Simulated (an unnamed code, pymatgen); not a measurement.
# Powder indexing, worked

The list is the powder pattern of one crystalline phase, taken with neutrons of λ = 1.594 Å. Its formula is Ga5BiPd.

Simulated with pymatgen: kinematic powder neutron diffraction, constant wavelength, bound coherent scattering lengths of natural elements, Lorentz factor 1/(sin² θ cos θ), nuclear scattering alone; no thermal factor. Listed are lines of intensity 2 or more between 10° and 95°, the first 20.

| 2θ (°) | d (Å) | I |
| --- | --- | --- |
| 21.350 | 4.3026 | 4.0 |
| 24.294 | 3.7877 | 2.7 |
| 30.373 | 3.0424 | 2.2 |
| 31.606 | 2.9266 | 3.8 |
| 32.560 | 2.8430 | 28.4 |
| 34.848 | 2.6616 | 19.6 |
| 38.460 | 2.4199 | 100.0 |
| 43.489 | 2.1513 | 54.1 |
| 46.889 | 2.0032 | 8.9 |
| 47.064 | 1.9962 | 6.2 |
| 54.748 | 1.7334 | 2.9 |
| 56.895 | 1.6731 | 33.5 |
| 57.048 | 1.6690 | 8.1 |
| 59.877 | 1.5970 | 2.1 |
| 63.192 | 1.5212 | 29.5 |
| 66.003 | 1.4633 | 14.6 |
| 68.617 | 1.4140 | 30.0 |
| 70.241 | 1.3854 | 2.0 |
| 72.913 | 1.3413 | 15.1 |
| 73.580 | 1.3308 | 6.4 |

**Task.** Index the lines, give the cell and say what the absences tell of the space group.

The lines index on tetragonal axes, where 1/d² = (h² + k²)/a² + l²/c². Least squares over the listed lines gives 1/a² = 0.054017 and 1/c² = 0.015684 Å⁻².

| 2θ (°) | 1/d² obs | hkl | 1/d² calc |
| --- | --- | --- | --- |
| 21.350 | 0.05402 | 100 | 0.05402 |
| 24.294 | 0.06970 | 101 | 0.06970 |
| 30.373 | 0.10803 | 110 | 0.10803 |
| 31.606 | 0.11676 | 102 | 0.11676 |
| 32.560 | 0.12372 | 111 | 0.12372 |
| 34.848 | 0.14116 | 003 | 0.14116 |
| 38.460 | 0.17078 | 112 | 0.17077 |
| 43.489 | 0.21607 | 200 | 0.21607 |
| 46.889 | 0.24920 | 113 | 0.24919 |
| 47.064 | 0.25096 | 004 | 0.25095 |
| 54.748 | 0.33282 | 212 | 0.33282 |
| 56.895 | 0.35722 | 203 | 0.35723 |
| 57.048 | 0.35899 | 114 | 0.35899 |
| 59.877 | 0.39211 | 005 | 0.39211 |
| 63.192 | 0.43214 | 220 | 0.43214 |
| 66.003 | 0.46702 | 204 | 0.46702 |
| 68.617 | 0.50015 | 115 | 0.50015 |
| 70.241 | 0.52104 | 214 | 0.52104 |
| 72.913 | 0.55586 | 311 | 0.55586 |
| 73.580 | 0.56464 | 006 | 0.56464 |

Cell: a = 4.3026 Å, c = 7.9848 Å; volume 147.8 Å³.

In the true structure no condition holds for general hkl: the lattice is primitive. The space group sets no further condition on zones or rows. Absences alone leave P4, P-4, P4/m, P422, P4mm, P-42m, P-4m2 and P4/mmm; intensities must choose among them.

In the model, 1 formula unit of Ga5BiPd fills the cell, 21.1 Å³ a site, density 7.46 g/cm³.

Structure used (Ga5BiPd, P4/mmm (no. 123)):

```csv
site,atom,x,y,z
1a,Bi,0,0,0
1b,Pd,0,0,1/2
4i,Ga,0,1/2,0.3066
1c,Ga,1/2,1/2,0
```

A made-up structure: cell and coordinates come from a PBE relaxation of a made-up starting structure.

Wall times of the underlying runs (Ga5BiPd), all on 4 threads of Arm Neoverse N1, shared host:

| program | run | level | atoms | k-mesh | cutoff | wall time |
| --- | --- | --- | --- | --- | --- | --- |
| pymatgen | neutron powder pattern | – | – | – | – | 1.9 s |
| unnamed code | cell relaxation | PBE | 7 | 6×6×4 | 420 eV | 84 s |

[Logs are printed without paths, hosts, clocks, repeated set-up lines and the standing remarks that a program may print on its own settings, such as how far it seeks lower states.]

[A formula made up here can match a known compound.]
